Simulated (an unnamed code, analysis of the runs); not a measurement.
# Scatterers in a linear C chain, part 2 of 2

Which defect blocks the current most, and in which spin?

unnamed code; DFT LDA, plane waves, PAW; relaxation of a chain's period (the session's first sound run).

So far, transmission at the energy nearest the Fermi level, one spin: step 5 (transmission between the leads, 16 atoms, defect two C …) 0.384.

## (7) Relaxation of the scattering region, 17 atoms, defect H set into the chain

This step: DFT LDA, plane waves, PAW; relaxation of a junction in a chain, ends held (unnamed code).

System of this step: linear C chain, H set into the chain. The cell holds 17 atoms: 16 C and 1 H. Cell: a = 7.500 Å, b = 7.500 Å, c = 21.026 Å, α = 90.0°, β = 90.0°, γ = 90.0°. Regions: held atoms, 7 atoms (7 C); free atoms, 10 atoms (9 C and 1 H). Vacuum lies along a and b. The structure's axis is c.

10 atoms at the defect are free to relax, while 7 stay where the perfect chain has them, so that the ends still repeat as a lead.

Contents of input.yaml:

```yaml
crystal:
  lattice:
    - [7.5, 0.0, 0.0]
    - [0.0, 7.5, 0.0]
    - [0.0, 0.0, 21.0261574274]
  atoms:
    - { symbol: C, position: [0.5, 0.5, 0.0] }
    - { symbol: C, position: [0.5, 0.5, 0.060658841] }
    - { symbol: C, position: [0.5, 0.5, 0.121317682] }
    - { symbol: C, position: [0.5, 0.5, 0.181976523] }
    - { symbol: C, position: [0.5, 0.5, 0.242635364] }
    - { symbol: C, position: [0.5, 0.5, 0.303294205] }
    - { symbol: C, position: [0.5, 0.5, 0.363953046] }
    - { symbol: C, position: [0.5, 0.5, 0.424611887] }
    - { symbol: C, position: [0.5, 0.5, 0.485270728] }
    - { symbol: C, position: [0.5, 0.5, 0.575388113] }
    - { symbol: C, position: [0.5, 0.5, 0.636046954] }
    - { symbol: C, position: [0.5, 0.5, 0.696705795] }
    - { symbol: C, position: [0.5, 0.5, 0.757364636] }
    - { symbol: C, position: [0.5, 0.5, 0.818023477] }
    - { symbol: C, position: [0.5, 0.5, 0.878682318] }
    - { symbol: C, position: [0.5, 0.5, 0.939341159] }
    - { symbol: H, position: [0.5, 0.5, 0.533615272] }
kpoints:
  mp_grid: { grid: [1, 1, 3] }
scf:
  occupations: { method: fermi_dirac, width: 0.05 }
hamiltonian:
  xc: lda
relax:
  constraints: [{ sites: [0, 1, 2, 3, 13, 14, 15] }]
  f_tol: 0.03
  max_steps: 40
```

The run is started by

```sh
$ dft run input.yaml --threads 4 --pin off --max-ram 8192MiB --backend cpu --events-out ev --progress --plain --runs-dir out
```

Elapsed: 14 s, on 4 threads of AMD EPYC 9R14 (Zen 4), shared host; peak memory 0.93 GiB.

Step by step:

```csv
step,energy less that of the first step (eV),largest force component (eV/Å)
1,0.0000,20.5971
2,-2.9123,8.2349
3,-3.3746,6.7210
4,-3.7601,3.7880
5,-3.8677,0.4563
6,-3.8680,0.4454
7,-3.8691,0.0236
8,-3.8691,0.0222
```

The run keeps the 8 symmetry operations that it works with, so distortions that break them were not tested.

The atoms that moved most (Å):

```csv
atom,dx,dy,dz,length
C9,0.000,0.000,-0.281,0.281
C10,0.000,0.000,0.215,0.215
C8,0.000,0.000,-0.205,0.205
C7,0.000,0.000,-0.178,0.178
C11,0.000,0.000,0.141,0.141
C12,0.000,0.000,0.112,0.112
H17,0.000,0.000,-0.107,0.107
C6,0.000,0.000,-0.105,0.105
```

Final coordinates:

```cif
data_structure
_symmetry_space_group_name_H-M 'P 1'
_symmetry_Int_Tables_number 1
_cell_length_a 7.5000
_cell_length_b 7.5000
_cell_length_c 21.0262
_cell_angle_alpha 90.000
_cell_angle_beta 90.000
_cell_angle_gamma 90.000
_cell_volume 1182.72
loop_
_atom_site_label
_atom_site_type_symbol
_atom_site_fract_x
_atom_site_fract_y
_atom_site_fract_z
_atom_site_occupancy
C1 C 0.50000 0.50000 0.00000 1
C2 C 0.50000 0.50000 0.06066 1
C3 C 0.50000 0.50000 0.12132 1
C4 C 0.50000 0.50000 0.18198 1
C5 C 0.50000 0.50000 0.23937 1
C6 C 0.50000 0.50000 0.29828 1
C7 C 0.50000 0.50000 0.35547 1
C8 C 0.50000 0.50000 0.41488 1
C9 C 0.50000 0.50000 0.47191 1
C10 C 0.50000 0.50000 0.58562 1
C11 C 0.50000 0.50000 0.64273 1
C12 C 0.50000 0.50000 0.70205 1
C13 C 0.50000 0.50000 0.75939 1
C14 C 0.50000 0.50000 0.81802 1
C15 C 0.50000 0.50000 0.87868 1
C16 C 0.50000 0.50000 0.93934 1
H17 H 0.50000 0.50000 0.52854 1
```

This step gave:

```
energy at zero smearing : -3878.2267 eV
```

The largest force component on a free atom ends at 0.022 eV/Å, under the limit of 0.03. H ends nearest to C at 1.19 Å and C at 1.20 Å.

## (8) The open system, 17 atoms, defect H set into the chain

This step: DFT LDA, plane waves, PAW; transmission of a junction in a chain (unnamed code).

The transmission is computed for this geometry in the same way.

Contents of input.yaml:

```yaml
crystal:
  lattice:
    - [7.5, 0.0, 0.0]
    - [0.0, 7.5, 0.0]
    - [0.0, 0.0, 21.0261574274]
  atoms:
    - { symbol: C, position: [0.5, 0.5, 0.0] }
    - { symbol: C, position: [0.5, 0.5, 0.060658841] }
    - { symbol: C, position: [0.5, 0.5, 0.121317682] }
    - { symbol: C, position: [0.5, 0.5, 0.181976523] }
    - { symbol: C, position: [0.5, 0.5, 0.2393736815] }
    - { symbol: C, position: [0.5, 0.5, 0.2982833154] }
    - { symbol: C, position: [0.5, 0.5, 0.355466979] }
    - { symbol: C, position: [0.5, 0.5, 0.4148759371] }
    - { symbol: C, position: [0.5, 0.5, 0.4719090815] }
    - { symbol: C, position: [0.5, 0.5, 0.5856211417] }
    - { symbol: C, position: [0.5, 0.5, 0.6427327042] }
    - { symbol: C, position: [0.5, 0.5, 0.7020453578] }
    - { symbol: C, position: [0.5, 0.5, 0.7593895916] }
    - { symbol: C, position: [0.5, 0.5, 0.818023477] }
    - { symbol: C, position: [0.5, 0.5, 0.878682318] }
    - { symbol: C, position: [0.5, 0.5, 0.939341159] }
    - { symbol: H, position: [0.5, 0.5, 0.5285359986] }
kpoints:
  mp_grid: { grid: [1, 1, 6] }
scf:
  occupations: { method: fermi_dirac, width: 0.05 }
hamiltonian:
  xc: lda
output:
  transmission:
    e_range: [-2, 2]
    de: 0.035
    kmesh: [1, 1]
    reduced_basis: true
    leads: [[15, 0]]
  dos: { projected: true, e_range: [-4, 3] }
  write_potential: true
  write_density: true
  volumetric_format: npy
```

Run time: 15 s. Hardware: 4 threads; peak memory 1.3 GiB.

This step gave:

| Quantity | Value |
| --- | --- |
| energy at zero smearing | -3878.2148 eV |
| transmission at the energy nearest the Fermi level, one spin | 0.1682 |
| step of the lead's Hamiltonian | 10.8 meV |
| conductance of the junction | 0.1681 G₀ |

Transmission, one spin against energy, zero at the Fermi level:

```csv
energy (eV),"transmission, one spin"
-2.000,0.0887
-1.790,0.105
-1.615,0.119
-1.405,0.135
-1.195,0.149
-0.985,0.159
-0.810,0.165
-0.600,0.169
-0.390,0.170
-0.355,0.170
-0.215,0.170
-0.005,0.168
0.205,0.166
0.415,0.163
0.590,0.161
0.800,0.160
1.010,0.160
1.185,0.161
1.395,0.165
1.605,0.172
1.815,0.182
```

The open channels of the lead, one spin stays at 2 for energy from -2 to 1.99 eV.

Projected DOS an atom over height of the atomic layer and energy from the Fermi level.  broadened by a Gaussian of 0.15 eV, since few k-points sample the long cell.

Values in states/eV, 12 rows by 16 columns, each cell a mean:
```
0.44 0.38 0.60 0.26 0.50 0.26 0.41 0.33 0.32 0.49 0.31 0.58 0.22 0.66 0.27 0.57
0.06 0.05 0.07 0.03 0.06 0.03 0.05 0.04 0.04 0.06 0.04 0.07 0.03 0.08 0.04 0.07
0.06 0.05 0.06 0.04 0.06 0.05 0.05 0.09 0.07 0.10 0.08 0.06 0.04 0.06 0.05 0.06
0.44 0.39 0.49 0.33 0.43 0.36 0.44 1.28 1.17 1.51 1.05 0.52 0.32 0.51 0.38 0.46
0.04 0.04 0.04 0.03 0.04 0.03 0.04 0.18 0.17 0.21 0.14 0.05 0.03 0.05 0.04 0.04
0.38 0.33 0.20 0.43 0.18 0.43 0.26 0.53 0.30 0.29 0.39 0.18 0.38 0.09 0.50 0.13
0.24 0.21 0.12 0.27 0.11 0.27 0.16 0.33 0.20 0.19 0.24 0.12 0.23 0.06 0.32 0.08
0.12 0.20 0.37 0.07 0.25 0.17 0.16 0.34 0.14 0.20 0.40 0.13 0.24 0.27 0.07 0.43
0.15 0.25 0.47 0.09 0.32 0.23 0.21 0.44 0.18 0.26 0.51 0.17 0.32 0.34 0.09 0.56
0.37 0.38 0.06 0.26 0.28 0.08 0.28 0.32 0.10 0.14 0.42 0.28 0.08 0.40 0.32 0.02
0.42 0.43 0.09 0.32 0.33 0.10 0.34 0.39 0.11 0.17 0.49 0.34 0.10 0.45 0.39 0.05
0.19 0.21 0.91 0.83 0.21 0.47 0.99 0.66 0.15 0.14 0.53 0.68 0.23 0.18 0.87 0.97
```
Columns: height of the atomic layer (Å) from 0 to 19.8; rows upwards: energy from the Fermi level (eV) from -3.98 to 1.47.

The conductance is 0.168 G₀, with 2 channels a spin open in the lead. The lead's Hamiltonian steps by 10.8 meV, which the program lets pass, though it counts in the error estimate.

## (9) Conductance and thermopower from T(E), 17 atoms

This step: Landauer integrals over the computed T(E), interpolated linearly between its energies (analysis of the runs above).

This step gave:

```
conductance at 300 K, interpolated from T(E) : 0.1681 G₀
thermopower at 300 K                         : 0.4548 μV/K
Lorenz number over L0                        : 0.9990
```

T(E) held rigid; rough near sharp steps of T(E). The conductance at 300 K by shift of the leads' level:

```csv
shift of the leads' level (eV),conductance at 300 K (G₀)
-1.65,0.116
-1.55,0.124
-1.40,0.135
-1.30,0.142
-1.20,0.148
-1.10,0.154
-0.95,0.160
-0.85,0.164
-0.75,0.166
-0.65,0.168
-0.50,0.170
-0.40,0.170
-0.30,0.170
-0.15,0.169
-0.05,0.169
0.05,0.168
0.15,0.166
0.30,0.164
0.40,0.163
0.50,0.162
0.65,0.161
0.75,0.160
0.85,0.160
0.95,0.160
1.10,0.161
1.20,0.162
1.30,0.163
1.40,0.166
1.55,0.170
1.65,0.174
```

T(E) held rigid; rough near sharp steps of T(E). The thermopower at 300 K by shift of the leads' level:

```csv
shift of the leads' level (eV),thermopower at 300 K (μV/K)
-1.65,-5.03
-1.55,-4.61
-1.45,-4.14
-1.40,-3.89
-1.30,-3.39
-1.20,-2.88
-1.10,-2.40
-1.05,-2.17
-0.95,-1.73
-0.85,-1.34
-0.75,-0.988
-0.65,-0.683
-0.60,-0.545
-0.50,-0.299
-0.40,-0.0887
-0.30,0.0901
-0.20,0.240
-0.15,0.304
-0.05,0.411
0.05,0.491
0.15,0.544
0.20,0.559
0.30,0.567
0.40,0.546
0.50,0.493
0.60,0.411
0.65,0.358
0.75,0.230
0.85,0.0753
0.95,-0.105
1.05,-0.308
1.10,-0.418
1.20,-0.649
1.30,-0.895
1.40,-1.15
1.45,-1.28
1.55,-1.54
1.65,-1.81
```

The two levels move by half the bias each and T(E) is held rigid. Table of current from the zero-bias T(E) by bias:

```csv
bias (V),current from the zero-bias T(E) (μA)
0.000,0
0.100,1.30
0.200,2.60
0.300,3.91
0.400,5.21
0.500,6.51
0.600,7.80
0.700,9.10
0.800,10.4
0.900,11.7
1.000,13.0
1.100,14.3
1.200,15.5
1.300,16.8
1.400,18.1
1.500,19.3
1.600,20.6
1.700,21.9
1.800,23.1
1.900,24.4
2.000,25.6
```

The thermopower is 0.455 μV/K. The Lorenz ratio is 1.00, where the Wiedemann-Franz law gives 1. Moving the level by up to 0.1 eV either way gives 0.36 to 0.52 μV/K.

## (10) Relaxing the junction, 18 atoms, defect HH set into the chain

This step: DFT LDA, plane waves, PAW; relaxation of a junction in a chain, ends held (unnamed code).

System of this step: linear C chain, HH set into the chain. The cell holds 18 atoms: 16 C and 2 H. Cell: a = 7.500 Å, b = 7.500 Å, c = 21.876 Å, α = 90.0°, β = 90.0°, γ = 90.0°. Regions: held atoms, 7 atoms (7 C); free atoms, 11 atoms (9 C and 2 H). Vacuum lies along a and b. The structure's axis is c.

11 atoms at the defect are free to relax, while 7 stay where the perfect chain has them, so that the ends still repeat as a lead.

Contents of input.yaml:

```yaml
crystal:
  lattice:
    - [7.5, 0.0, 0.0]
    - [0.0, 7.5, 0.0]
    - [0.0, 0.0, 21.8761574274]
  atoms:
    - { symbol: C, position: [0.5, 0.5, 0.0] }
    - { symbol: C, position: [0.5, 0.5, 0.058301936] }
    - { symbol: C, position: [0.5, 0.5, 0.116603873] }
    - { symbol: C, position: [0.5, 0.5, 0.174905809] }
    - { symbol: C, position: [0.5, 0.5, 0.233207746] }
    - { symbol: C, position: [0.5, 0.5, 0.291509682] }
    - { symbol: C, position: [0.5, 0.5, 0.349811618] }
    - { symbol: C, position: [0.5, 0.5, 0.408113555] }
    - { symbol: C, position: [0.5, 0.5, 0.466415491] }
    - { symbol: C, position: [0.5, 0.5, 0.591886445] }
    - { symbol: C, position: [0.5, 0.5, 0.650188382] }
    - { symbol: C, position: [0.5, 0.5, 0.708490318] }
    - { symbol: C, position: [0.5, 0.5, 0.766792254] }
    - { symbol: C, position: [0.5, 0.5, 0.825094191] }
    - { symbol: C, position: [0.5, 0.5, 0.883396127] }
    - { symbol: C, position: [0.5, 0.5, 0.941698064] }
    - { symbol: H, position: [0.5, 0.5, 0.512881604] }
    - { symbol: H, position: [0.5, 0.5, 0.551736691] }
kpoints:
  mp_grid: { grid: [1, 1, 3] }
scf:
  occupations: { method: fermi_dirac, width: 0.05 }
hamiltonian:
  xc: lda
relax:
  constraints: [{ sites: [0, 1, 2, 3, 13, 14, 15] }]
  f_tol: 0.03
  max_steps: 40
```

Run time: 9 s. Hardware: 4 threads; peak memory 0.95 GiB; 32 s of CPU time.

Step by step:

```csv
step,energy less that of the first step (eV),largest force component (eV/Å)
1,0.0000,18.0565
2,-2.0422,1.7732
3,-2.1110,0.4124
4,-2.1125,0.0535
5,-2.1126,0.0065
```

Forces are held to the 8 operations that the run works with; a distortion that breaks them can't arise in this run.

The atoms that moved most (Å):

```csv
atom,dx,dy,dz,length
C9,0.000,0.000,-0.200,0.200
H17,0.000,0.000,-0.197,0.197
C10,0.000,0.000,0.145,0.145
C7,0.000,0.000,-0.128,0.128
C8,0.000,0.000,-0.117,0.117
C12,0.000,0.000,0.073,0.073
C11,0.000,0.000,0.064,0.064
C6,0.000,0.000,-0.062,0.062
```

The largest force component on a free atom ends at 0.007 eV/Å, under the limit of 0.03. The first H ends nearest to C at 1.02 Å.

## (11) Transmission, 18 atoms, defect HH set into the chain

This step: DFT LDA, plane waves, PAW; transmission of a junction in a chain (unnamed code).

Contents of input.yaml:

```yaml
crystal:
  lattice:
    - [7.5, 0.0, 0.0]
    - [0.0, 7.5, 0.0]
    - [0.0, 0.0, 21.8761574274]
  atoms:
    - { symbol: C, position: [0.5, 0.5, 0.0] }
    - { symbol: C, position: [0.5, 0.5, 0.058301936] }
    - { symbol: C, position: [0.5, 0.5, 0.116603873] }
    - { symbol: C, position: [0.5, 0.5, 0.174905809] }
    - { symbol: C, position: [0.5, 0.5, 0.2305612149] }
    - { symbol: C, position: [0.5, 0.5, 0.2886715556] }
    - { symbol: C, position: [0.5, 0.5, 0.3439693885] }
    - { symbol: C, position: [0.5, 0.5, 0.4027546633] }
    - { symbol: C, position: [0.5, 0.5, 0.4572880861] }
    - { symbol: C, position: [0.5, 0.5, 0.5985254076] }
    - { symbol: C, position: [0.5, 0.5, 0.6530980208] }
    - { symbol: C, position: [0.5, 0.5, 0.7118094011] }
    - { symbol: C, position: [0.5, 0.5, 0.7672288012] }
    - { symbol: C, position: [0.5, 0.5, 0.825094191] }
    - { symbol: C, position: [0.5, 0.5, 0.883396127] }
    - { symbol: C, position: [0.5, 0.5, 0.941698064] }
    - { symbol: H, position: [0.5, 0.5, 0.503865471] }
    - { symbol: H, position: [0.5, 0.5, 0.5519496981] }
kpoints:
  mp_grid: { grid: [1, 1, 6] }
scf:
  occupations: { method: fermi_dirac, width: 0.05 }
hamiltonian:
  xc: lda
output:
  transmission:
    e_range: [-2, 2]
    de: 0.035
    kmesh: [1, 1]
    reduced_basis: true
    leads: [[15, 0]]
  dos: { projected: true, e_range: [-4, 3] }
  write_potential: true
  write_density: true
  volumetric_format: npy
```

The job ended after 15 s (4 threads; peak memory 1.4 GiB; 48 s of CPU time).

Numbers from this step:

```yaml
transmission_at_the_energy_nearest_the_fermi_level_one_spin: 0.03286
step_of_the_lead_s_hamiltonian: 4.7 meV
conductance_of_the_junction: 0.03293 G₀
```

Table of transmission, one spin by energy, zero at the Fermi level:

```csv
energy (eV),"transmission, one spin"
-2.00,0.0290
-1.90,0.0282
-1.79,0.0275
-1.69,0.0268
-1.58,0.0262
-1.48,0.0258
-1.37,0.0256
-1.23,0.0255
-1.12,0.0256
-1.02,0.0258
-0.92,0.0261
-0.81,0.0266
-0.70,0.0271
-0.60,0.0277
-0.49,0.0285
-0.39,0.0293
-0.28,0.0301
-0.18,0.0311
-0.07,0.0321
-0.01,0.0329
0.07,0.0337
0.17,0.0350
0.28,0.0364
0.38,0.0380
0.48,0.0398
0.59,0.0419
0.69,0.0442
0.80,0.0468
0.91,0.0498
1.01,0.0533
1.11,0.0572
1.22,0.0616
1.36,0.0686
1.47,0.0746
1.57,0.0814
1.68,0.0891
1.78,0.0978
1.89,0.107
1.99,0.118
```

The open channels of the lead, one spin stays at 2 for energy from -2 to 1.99 eV.

Projected DOS an atom over height of the atomic layer and energy from the Fermi level.  broadened by a Gaussian of 0.15 eV, since few k-points sample the long cell.

Ten even steps from '0' (0.00 states/eV) to '9' (1.17 states/eV), each cell a mean:
```
000000000000000000
000000000000000000
324140404004050513
436160606007071725
001010101001010101
000000000000000000
000000000000000000
101010101001010101
437270706007081826
224140403004040413
000000000000000000
000000000000000000
220302113002012030
560907529007246091
220302103002012030
000000000000000000
115014034004305115
128127057007507218
001001011001101001
230120022002301310
780372075007903940
230120022002301310
```
Columns: height of the atomic layer (Å) from 0 to 20.6 (not evenly spaced); rows upwards: energy from the Fermi level (eV) from -3.98 to 1.47.

The conductance is 0.0329 G₀, with 2 channels a spin open in the lead. The lead's Hamiltonian steps by 4.7 meV, which the program lets pass, though it counts in the error estimate.

## (12) Landauer integrals, 18 atoms

This step: Landauer integrals over the computed T(E), interpolated linearly between its energies (analysis of the runs above).

Numbers from this step:

```
conductance at 300 K, interpolated from T(E) : 0.03293 G₀
thermopower at 300 K                         : -2.469 μV/K
Lorenz number over L0                        : 1.000
```

T(E) held rigid; rough near sharp steps of T(E). Conductance at 300 K against shift of the leads' level:

```csv
shift of the leads' level (eV),conductance at 300 K (G₀)
-1.6,0.0263
-1.4,0.0256
-1.2,0.0255
-1.0,0.0259
-0.8,0.0266
-0.6,0.0278
-0.4,0.0292
-0.2,0.0309
0.0,0.0329
0.2,0.0354
0.4,0.0384
0.6,0.0421
0.8,0.0469
1.0,0.0530
1.2,0.0608
1.4,0.0709
1.6,0.0836
```

T(E) held rigid; rough near sharp steps of T(E). The thermopower at 300 K by shift of the leads' level:

```csv
shift of the leads' level (eV),thermopower at 300 K (μV/K)
-1.65,1.51
-1.55,1.17
-1.40,0.598
-1.30,0.208
-1.20,-0.164
-1.10,-0.509
-0.95,-0.958
-0.85,-1.21
-0.75,-1.43
-0.65,-1.61
-0.50,-1.84
-0.40,-1.97
-0.30,-2.09
-0.15,-2.27
-0.05,-2.40
0.05,-2.54
0.15,-2.70
0.30,-2.97
0.40,-3.18
0.50,-3.41
0.65,-3.79
0.75,-4.06
0.85,-4.34
0.95,-4.63
1.10,-5.06
1.20,-5.34
1.30,-5.61
1.40,-5.86
1.55,-6.18
1.65,-6.34
```

The two levels move by half the bias each and T(E) is held rigid. The current from the zero-bias T(E) by bias:

```csv
bias (V),current from the zero-bias T(E) (μA)
0.000,0
0.100,0.255
0.200,0.511
0.300,0.766
0.400,1.02
0.500,1.28
0.600,1.54
0.700,1.80
0.800,2.06
0.900,2.32
1.000,2.59
1.100,2.85
1.200,3.12
1.300,3.39
1.400,3.67
1.500,3.95
1.600,4.23
1.700,4.52
1.800,4.81
1.900,5.11
2.000,5.41
```

The thermopower is -2.47 μV/K. The Lorenz ratio is 1.00, where the Wiedemann-Franz law gives 1. Moving the level by up to 0.1 eV either way gives -2.6 to -2.3 μV/K.

## (13) Outcome

```json
{"conductance of the perfect wire": "2.00 G₀", "conductance, two C replaced by Tl, 2 periods apart": "0.383 G₀", "thermopower, two C replaced by Tl, 2 periods apart": "6.21 μV/K", "conductance, H set into the chain": "0.168 G₀", "thermopower, H set into the chain": "0.455 μV/K", "conductance, HH set into the chain": "0.0329 G₀", "thermopower, HH set into the chain": "-2.47 μV/K"}
```

What this shows: The lowest conductance comes with HH set into the chain (0.0329 G₀) and the highest with two C replaced by Tl, 2 periods apart (0.383 G₀). With two C replaced by Tl, 2 periods apart, 19 % of the conductance of that run's own lead (2.00 G₀) is left, so it blocks most of the current. With H set into the chain, 8 % of the conductance of that run's own lead (2.00 G₀) is left, so it blocks most of the current. With HH set into the chain, 2 % of the conductance of that run's own lead (2.00 G₀) is left, so it blocks most of the current. Transport is coherent and elastic here: the atoms are frozen, so scattering by vibrations plays no part. The free region is short: held atoms still bear up to 5.6 eV/Å after a relaxation, and in that cell it isn't centred on the defect. Spin-orbit coupling is left out, which matters for the bands of heavy atoms. A cell with an odd number of electrons ran without spin; a level of the scatterer near the Fermi level could split if spin were allowed. The lead's cell of one atom keeps the chain straight and evenly spaced; a zigzag or dimerised form may lie lower.

[Logs are printed without paths, hosts, clocks, repeated set-up lines and the standing remarks that a program may print on its own settings, such as how far it seeks lower states.]

[Hosts, paths, dates, database ids (printed as entryN), source tags and the programs' standing remarks are cut or masked in the printed files.]
